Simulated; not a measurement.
# Quasiparticle gap of Y2CF2 (MXene monolayer), part 2 of 2

How far does one-shot GW move the PBE gap of Y2CF2 (MXene monolayer)?

PBE, then G0W0 on it, plane waves, PAW. Known limits of the many-body steps: finite bands, screening cutoff and k mesh; no spin-orbit coupling in G0W0; screening cutoff under 40 eV in some runs.

So far. Step 3 (The PBE band structure): Over mesh and path the gap is 1.111 eV, from k = Γ to k = (0.500, 0.000, 0.000). The least direct gap found is 1.277 eV, at k = (0.500, 0.000, 0.000). The program's warnings for this run: xc potential rough in thin density.

## Step 4: One-shot GW

G0W0 replaces the xc potential by a self-energy built once from the orbitals of the start. Levels are corrected in the window of bands that the input names, at points of the mesh.

This step: G0W0 on PBE, plane waves, PAW.

File input.yaml:

```yaml
crystal:
  lattice:
    - [3.5545917742, 0.0, 0.0]
    - [-1.7772958871, 3.0783667766, 0.0]
    - [0.0, 0.0, 33.4]
  atoms:
    - { symbol: C, position: [0.0, 0.0, 0.5] }
    - { symbol: "Y", position: [0.3333333333, 0.6666666667, 0.5410538645] }
    - { symbol: "Y", position: [0.6666666667, 0.3333333333, 0.4589461355] }
    - { symbol: F, position: [0.6666666667, 0.3333333333, 0.5762566794] }
    - { symbol: F, position: [0.3333333333, 0.6666666667, 0.4237433206] }
  periodic: [true, true, false]
kpoints:
  mp_grid: { grid: [6, 6, 1] }
hamiltonian:
  xc: pbe
scf:
  occupations: { method: fixed }
  convergence: { dr2_threshold: 1.0e-10 }
gw:
  n_empty_bands: 293
  ecut_chi: 50.0
  qp_bands: [v2, c2]
  qp_kpoints: band_edges
  screening: { model: contour_deformation }
```

Started as:

```bash
$ dft run input.yaml --threads 4 --pin off --max-ram 17510MiB --backend cpu --events-out ev --progress --plain --runs-dir out
```

Numbers of over 12 decimals in the logs are rounded to 6 here.

Log:

```text
[...]
Crystal: 5 atoms, lattice volume = 365.474 Å³
Basis set: ecut = 420 eV, 7053 PW (Γ)
Bands: 25, of which v1, the nominal top of the filled ones, is band 20 counted from 1 (19 counted from 0)
Symmetry: 12 space group operations
[...]
k-points: 7 of 36
[...]
SCF iter   1: F=—  HF=-9571.436690 eV  |F-HF|=—  |Δ(HF+E_count)|=         —  Δρ=2.21e-3  dr2=1.72e-2  ethr=1.77e-3  ⟨swp⟩=7.0  Hψ=919  notcnv=0  defer=20
[...]
SCF iter  11: F=-9571.433759 eV  HF=-9571.433759 eV  |F-HF|=5.28e-11  |Δ(HF+E_count)|=  9.09e-12  Δρ=3.53e-8  dr2=3.99e-12  ethr=1.00e-12  ⟨swp⟩=3.0  Hψ=363  notcnv=0
SCF 1 converged in 11 iterations: F = -9571.433759 eV  dr2 = 3.99e-12
[...]
G₀W₀ screening: q 1/7
[... further progress lines ...]
SCF converged after 11 iterations
Free energy (F): -9571.433759 eV
[...]
Internal energy: -9571.433759 eV  (E = F + TS)
E sigma→0 (E₀):  -9571.433759 eV
Fermi energy:    -4.278027 eV
[...]
--- Band table (eV; the first three rows and the last of 7) ---
  k-point 0: bands = [... 16 lower, -9.8752, -5.7817, -4.2780, -4.2780, -1.4474 (-1.4474°), -1.2810, -1.1059, -1.1059, ... 1 higher]
  k-point 1: bands = [... 16 lower, -9.7821, -5.4890, -4.9435, -4.3606, -1.8942, -1.1492 (-1.1492°), -0.8637, -0.6837, ... 1 higher]
  k-point 2: bands = [... 16 lower, -9.8802, -5.6836, -5.0485, -4.4365, -2.8111, -0.4433, 0.1360 (0.1360°), 0.2593, ... 1 higher]
  k-point 6: bands = [... 16 lower, -9.8061, -5.5144, -5.5144, -4.9003, -1.2726, -0.2886, -0.2886, 0.3845, ... 1 higher]
  ° read free of the cell's end (the report's vacuum.weakly_bound_levels)
--- G₀W₀: contour deformation, 7 samples at zero and on the imaginary axis and 2 off it, 36 q-points, 293 empty bands' worth ---
  eigenvalues of the whole cell's RPA ε∞ on this k-mesh (on a slab, of 1 + 4πα/V) = 1.1515, 2.9442, 2.9442; static W/v taken at q = 0 is 0.532918
  bands read: the sum over 313 bands ends inside a degenerate multiplet in 1 slot, whose members it reads at an even weight; the widest, k=6: bands 313 to 314 (counted from 1) at 1/2 each
  gw.qp_kpoints: band_edges: 7 of 7 stored k-points solved, in 1 pass; an edge of the gap read off the rows below is read off those points alone
    ik  band        ε_KS         Σx   Σc(E_QP)       V_xc       Z   E_QP_lin       E_QP  E_QP is
     0    19     -4.2780   -17.1634     1.9097   -15.1534  0.6921    -4.3789    -4.3783  root
     0    20     -4.2780   -17.1634     1.9097   -15.1534  0.6921    -4.3789    -4.3783  root
     0    21     -1.4474    -3.7707    -2.7365    -6.9892  0.7860    -0.9492    -0.9654  root
     0    22     -1.2810    -3.9762    -2.7049    -7.1976  0.7820    -0.7447    -0.7645  root
     1    19     -4.9435   -16.4867     2.0399   -14.2589  0.6794    -5.1339    -5.1313  root
     1    20     -4.3606   -16.9000     1.8932   -14.9028  0.6907    -4.4652    -4.4645  root
     1    21     -1.8942    -8.4489    -4.2431   -13.5194  0.7114    -0.9897    -1.0667  root
     1    22     -1.1492    -5.1762    -3.3258    -9.1057  0.7557    -0.5173    -0.5456  root
     2    19     -5.0485   -17.1598     2.3602   -14.5150  0.6820    -5.3392    -5.3331  root
     2    20     -4.4365   -16.9026     1.9447   -14.8454  0.6888    -4.5497    -4.5489  root
     2    21     -2.8111    -8.7204    -3.8479   -13.3436  0.7201    -1.9782    -2.0357  root
     2    22     -0.4433    -6.7678    -3.9895   -11.5045  0.7208     0.3582     0.3040  root
     3    19     -4.9059   -17.0783     2.2859   -14.5419  0.6842    -5.1608    -5.1563  root
     3    20     -4.4448   -17.0610     1.9852   -14.9591  0.6885    -4.5623    -4.5615  root
     3    21     -3.1674    -8.8427    -3.6718   -13.2645  0.7224    -2.3668    -2.4175  root
     3    22      0.0519    -7.7506    -4.7331   -13.3945  0.7050     1.0578     0.9627  root
     4    19     -5.1668   -17.1489     2.3470   -14.4902  0.6813    -5.4861    -5.4785  root
     4    20     -4.7318   -16.3410     1.8623   -14.3405  0.6842    -4.8712    -4.8699  root
     4    21     -1.6423    -8.3115    -4.3464   -13.4829  0.7036    -0.7380    -0.8173  root
     4    22     -1.6317    -9.5878    -4.1131   -14.5454  0.6974    -0.7008    -0.7871  root
     5    19     -4.9963   -16.3969     2.0174   -14.1804  0.6792    -5.1982    -5.1953  root
     5    20     -4.9156   -16.9256     2.2469   -14.4407  0.6829    -5.1576    -5.1535  root
     5    21     -2.2110    -9.2024    -3.9300   -13.9459  0.7089    -1.3227    -1.3973  root
     5    22     -0.4712    -8.7805    -4.6299   -14.2926  0.6781     0.4587     0.4110  root
     6    19     -5.5144   -16.9221     2.4701   -14.1913  0.6591    -5.7808    -5.7751  root
     6    20     -4.9003   -16.7489     2.2420   -14.2571  0.6843    -5.1546    -5.1501  root
     6    21     -1.2726    -8.5919    -4.5121   -13.9268  0.6932    -0.3667    -0.4499  root
     6    22     -0.2886    -8.7291    -4.7345   -14.4152  0.6620     0.6763     0.6629  root
```

It took 73 s on 4 threads of Arm Neoverse V1, shared host; peak memory 1.9 GiB; 4.7 min of CPU time.

Numbers from this step:

| Item | Value |
| --- | --- |
| bands summed | 313 |
| plane waves in the screening matrix | 279 |
| q-points in the mesh | 36 |
| G0W0 gap over the corrected points | 1.961 eV |
| k of the valence top | 0, 0, 0 |
| k of the conduction bottom | 0, -0.5, 0 |
| starting gap on the mesh | 1.111 eV |
| Z at the valence top | 0.6921 |
| Z at the conduction bottom | 0.7224 |
| least direct G0W0 gap over the corrected points | 2.144 eV |

Over all 7 irreducible mesh points the G0W0 gap is 1.961 eV, from k = Γ to k = (0.000, -0.500, 0.000). The PBE gap of this run on the mesh is 1.111 eV. The two states that bound the G0W0 gap lie that far apart at the start, so the correction of the gap is 1.961 − 1.111 = +0.850 eV.

Labels follow the order of the start: v1 is the top filled band, c1 the lowest empty one; levels that stay degenerate share a row, the window can cut a multiplet, doubted levels are not marked in this list, bands outside the window were not corrected, and the list may be a part of the corrected levels. Levels before and after the correction, in eV, zero at the valence-band top of each column:

```tsv
	conduction bottom	valence top
Kohn-Sham	1.11	0.00
G0W0	1.96	0.00
```

```tsv
	level	occupation	energy (eV)
Kohn-Sham	Γ v2-v1	2	0.000
Kohn-Sham	Γ c1	0	2.831
Kohn-Sham	Γ c2	0	2.997
Kohn-Sham	(0 -0.5 0) v2	2	-0.628
Kohn-Sham	(0 -0.5 0) v1	2	-0.167
Kohn-Sham	(0 -0.5 0) c1	0	1.111
Kohn-Sham	(0 -0.5 0) c2	0	4.330
G0W0	Γ v2-v1	2	0.000
G0W0	Γ c1	0	3.413
G0W0	Γ c2	0	3.614
G0W0	(0 -0.5 0) v2	2	-0.778
G0W0	(0 -0.5 0) v1	2	-0.183
G0W0	(0 -0.5 0) c1	0	1.961
G0W0	(0 -0.5 0) c2	0	5.341
```

The parts of the quasiparticle energy for the two states that bound the G0W0 gap, in eV on the run's own scale (QP = start + Σx + Σc − Vxc, with Σc at the quasiparticle energy):

```tsv
edge	k	band	start	Σx	Σc	Vxc	Z	QP
valence top	Γ	19	−4.278	−17.163	1.910	−15.153	0.692	−4.378
conduction bottom	(0.000, -0.500, 0.000)	21	−3.167	−8.843	−3.672	−13.264	0.722	−2.417
```

## Step 5: Spin-orbit coupling in PBE

This run has two-component orbitals with spin-orbit coupling.

This step: DFT, PBE with spin-orbit coupling, plane waves, PAW.

input.yaml, the sections that differ from step 4:

```yaml
kpoints:
  mp_grid: { grid: [6, 6, 1] }
  band_path:
    path: [[0.0, 0.0, 0.0], [0.5, 0.0, 0.0], [0.3333333333, 0.3333333333, 0.0]]
    npoints: 1
scf:
  occupations: { method: fermi_dirac, width: 0.02 }
  n_extra_bands: 10
magnetization:
  noncollinear: true
  spin_orbit: true
output:
  eigenvalues: true
  forces: true
  stress: true
# crystal, hamiltonian: as in step 4
# gw: removed
```

Log:

```text
[...]
non-collinear run that drives no moment, with spin-orbit: no starting moment large enough to seed its density (crystal.atoms[].spin), no starting occupations that ask for one, no magnetisation constraint and no magnetic field, so the semilocal B_xc is pinned to zero
Crystal: 5 atoms, lattice volume = 365.474 Å³
Basis set: ecut = 420 eV, 7053 PW (Γ), exchange–correlation on 48×48×450 points (8 copies of the dense FFT grid, shifted against one another)
Bands: 50, of which v1, the nominal top of the filled ones, is band 40 counted from 1 (39 counted from 0)
Symmetry: 12 space group operations + 12 with time reversal
[...]
k-points: 7 of 36
Projection manifold: j_resolved (fully-relativistic pseudo-atomic orbitals)
[...]
SCF iter   1: F=—  HF=-9578.474792 eV  |F-HF|=—  |Δ(HF+E_count)|=         —  Δρ=5.76e-2  dr2=2.20e1  dr2_m=0.00e0 (ungated)  ethr=3.10e-3  |M|=0.00e0 ∫|m|=0.00e0 μB  |m|>n=0.0e0 m-floor=0.0e0 τ_xc=0.0e0  β_m=0.30  ⟨swp⟩=10.7  Hψ=1187  notcnv=0
[...]
spin=Noncollinear: Resta preconditioning applied to the charge; magnetization (m_x, m_y, m_z) channels mix plain (no charge-response kernel on spin).
SCF iter   2: F=—  HF=-9573.134096 eV  |F-HF|=—  |Δ(HF+E_count)|=    5.34e0  Δρ=1.57e-2  dr2=1.19e0  dr2_m=0.00e0 (ungated)  ethr=3.10e-3  |M|=0.00e0 ∫|m|=0.00e0 μB  |m|>n=0.0e0 m-floor=0.0e0 τ_xc=0.0e0  β_m=0.32  ⟨swp⟩=4.9  Hψ=427  notcnv=0  defer=36
[...]
SCF iter   9: F=-9572.887907 eV  HF=-9572.887907 eV  |F-HF|=4.82e-9  |Δ(HF+E_count)|=   2.18e-7  Δρ=3.46e-6  dr2=4.30e-8  dr2_m=0.00e0 (ungated)  ethr=2.50e-10  |M|=0.00e0 ∫|m|=0.00e0 μB  |m|>n=0.0e0 m-floor=0.0e0 τ_xc=0.0e0  ⟨swp⟩=27.4  Hψ=1449  notcnv=0
SCF 1 converged in 9 iterations: F = -9572.887907 eV  dr2 = 4.30e-8
[...]
SCF converged after 9 iterations
Magnetization: |M| = 0.0000 μB,  M = (+0.0000, +0.0000, +0.0000) μB
Absolute magnetization: 0.0000 μB (∫|m|)
  site 0: m = (+0.0000, +0.0000, +0.0000) μB, |m| = 0.0000 μB  (R = 1.02 Å)
  site 1: m = (+0.0000, +0.0000, +0.0000) μB, |m| = 0.0000 μB  (R = 0.98 Å)
  site 2: m = (+0.0000, +0.0000, +0.0000) μB, |m| = 0.0000 μB  (R = 0.98 Å)
  site 3: m = (+0.0000, +0.0000, +0.0000) μB, |m| = 0.0000 μB  (R = 0.98 Å)
  site 4: m = (+0.0000, +0.0000, +0.0000) μB, |m| = 0.0000 μB  (R = 0.98 Å)
Free energy (F): -9572.887907 eV
[...]
Internal energy: -9572.887907 eV  (E = F + TS)
E sigma→0 (E₀):  -9572.887907 eV
Fermi energy:    -3.725096 eV
[...]
--- Forces (eV/Å), atoms counted from 1 ---
  atom   1  C      0.00000000     0.00000000     0.00000000
  atom   2  Y      0.00000000    -0.00000000     0.03152139
  atom   3  Y      0.00000000     0.00000000    -0.03152139
  atom   4  F      0.00000000    -0.00000000     0.02884826
  atom   5  F     -0.00000000     0.00000000    -0.02884826
  max |Σ_I F_I| component: 6.94e-18 eV/Å
--- 2D stress c σ (N/m, compression-positive) ---
        1.189348       0.000000       0.000000
       -0.000000       1.189348       0.000000
        0.000000       0.000000       0.000000
  P = ½ c Tr σ = 1.1893 N/m
--- Band table (eV; the first three rows and the last of 7) ---
  k-point 0: bands = [... 36 lower, -4.2804, -4.2804, -4.2738, -4.2738, -1.4489 (-1.4489°), -1.4489 (-1.4489°), -1.2825, -1.2825, ... 6 higher]
  k-point 1: bands = [... 36 lower, -4.9426, -4.9426, -4.3595, -4.3595, -1.8932, -1.8932, -1.1509 (-1.1509°), -1.1509 (-1.1509°), ... 6 higher]
  k-point 2: bands = [... 36 lower, -5.0477, -5.0477, -4.4344, -4.4344, -2.8099, -2.8099, -0.4443, -0.4443, ... 6 higher]
  k-point 6: bands = [... 36 lower, -5.4949, -5.4949, -4.8983, -4.8983, -1.2717, -1.2717, -0.2990, -0.2990, ... 6 higher]
  ° read free of the cell's end (the report's vacuum.weakly_bound_levels)
```

Elapsed: 13 s, on 4 threads; peak memory 1.4 GiB; 51 s of CPU time.

Numbers from this step:

| Property | Result |
| --- | --- |
| gap | 1.108 eV |
| valence top at | Γ |
| conduction bottom at | M |
| least direct gap | 1.275 eV |
| cell height | 33.4 Å |
| thickness between outer atoms | 5.094 Å |
| ionisation potential (top face) | 4.274 eV |
| electron affinity (top face) | 3.166 eV |

Over mesh and listed points the gap is 1.108 eV, from k = Γ to k = (0.500, 0.000, 0.000). The least direct gap found is 1.275 eV, at k = (0.500, 0.000, 0.000). PBE+SOC against PBE: 1.108 − 1.111 = −0.003 eV, with the same mesh, set of files (read in its fully relativistic form for the spin-orbit run) and cutoff, and both edges at the same k points. The spin-orbit run sees mesh and listed points alone, so its gap is an upper bound: the coupling can move an edge off these points, and the change over the zone, its sign included where it is small, is not known.

## Step 6: The runs together

Each gap is the least one over the points named; times are wall times on shared hosts, not benchmarks. A G0W0 time includes the run's own self-consistent start. Runs with listed points see these and the mesh alone, so an edge that moves elsewhere is missed. Rows marked * are further runs, not shown as steps, whose inputs differ from the G0W0 step on the same start in the columns given; solver thresholds can differ too. Rows marked ? have an edge level that the program doubts. Symmetry makes (0.500, 0.000, 0.000) and (0.000, -0.500, 0.000) one point.

```tsv
level	mesh	files, cutoff	bands summed, screening	points	gap (eV)	valence top	conduction bottom	least direct gap (eV)	time
PBE	6×6×1	soft_2 PAW, 420 eV	-	mesh and path	1.111	Γ	(0.500, 0.000, 0.000)	1.277	3.4 s
PBE+SOC	6×6×1	soft_2 PAW, 420 eV	-	mesh and listed points	1.108	Γ	(0.500, 0.000, 0.000)	1.275	13 s
G0W0@PBE*?	6×6×1	soft_2 PAW, 420 eV	142, 28 eV	all 7 irreducible mesh points	1.856	Γ	(0.000, -0.500, 0.000)	2.014	26 s
G0W0@PBE	6×6×1	soft_2 PAW, 420 eV	313, 50 eV	all 7 irreducible mesh points	1.961	Γ	(0.000, -0.500, 0.000)	2.144	73 s
```

## Step 7: What came out

| Quantity | Value |
| --- | --- |
| PBE gap over mesh and path | 1.111 eV, from k = Γ to k = (0.500, 0.000, 0.000) |
| G0W0@PBE gap over all 7 irreducible mesh points | 1.961 eV, from k = Γ to k = (0.000, -0.500, 0.000) |
| PBE+SOC gap over mesh and listed points | 1.108 eV |
| GW settings | 6×6×1 mesh, 293 empty bands, screening to 50 eV |
| known limits | finite bands, screening cutoff and k mesh; no spin-orbit coupling in G0W0; screening cutoff under 40 eV in some runs |

Over all 7 irreducible mesh points the G0W0 gap is 1.961 eV, from k = Γ to k = (0.000, -0.500, 0.000). The PBE gap of this run on the mesh is 1.111 eV. The two states that bound the G0W0 gap lie that far apart at the start, so the correction of the gap is 1.961 − 1.111 = +0.850 eV. The valence state moves by −4.378 − (−4.278) = −0.100 eV and the conduction state by −2.417 − (−3.167) = +0.750 eV, on the run's own scale; how far single levels stand from their limit in bands is not shown. Both edges that PBE shows over mesh and path lie at k points where levels were corrected. Levels at other points were not corrected, so a lower G0W0 gap elsewhere in the zone is not ruled out. From 142 bands and 28 eV to 313 bands and 50 eV the gap moves by 1.961 − 1.856 = +0.105 eV; bands and screening cutoff rise together, so their parts are not told apart. Two runs can't test a law of convergence, so the limit is not known. PBE+SOC against PBE: 1.108 − 1.111 = −0.003 eV, with the same mesh, set of files (read in its fully relativistic form for the spin-orbit run) and cutoff, and both edges at the same k points. The spin-orbit run sees mesh and listed points alone, so its gap is an upper bound: the coupling can move an edge off these points, and the change over the zone, its sign included where it is small, is not known. What spin-orbit coupling does to the G0W0 levels was not computed, so no sum with the G0W0 gap is formed. The G0W0 runs are scalar-relativistic. No pair of G0W0 runs that differ in the mesh alone is shown (6×6×1 is a supercell whose nearest images lie 21 Å apart), so the error from the mesh is not known here. G0W0 is shown with one set of atomic data (soft_2 PAW), so the error from the files is not known here. A screening cutoff under 40 eV is crude: G0W0@PBE with 142 bands at 28 eV.

[Paths, hosts, dates, memory and timing lines, banners, echoed tables and standing remarks are left out of the program output.]

[Logs are printed without paths, hosts, clocks, repeated set-up lines and the standing remarks that a program may print on its own settings, such as how far it seeks lower states.]

[Runs of the session that timed out or met a known fault of the program may be left out.]

[Cells called generated may have been cut or substituted from an entry of the Crystallography Open Database or the Materials Project.]

[Hosts, paths, dates, database ids (printed as entryN), source tags and the programs' standing remarks are cut or masked in the printed files.]
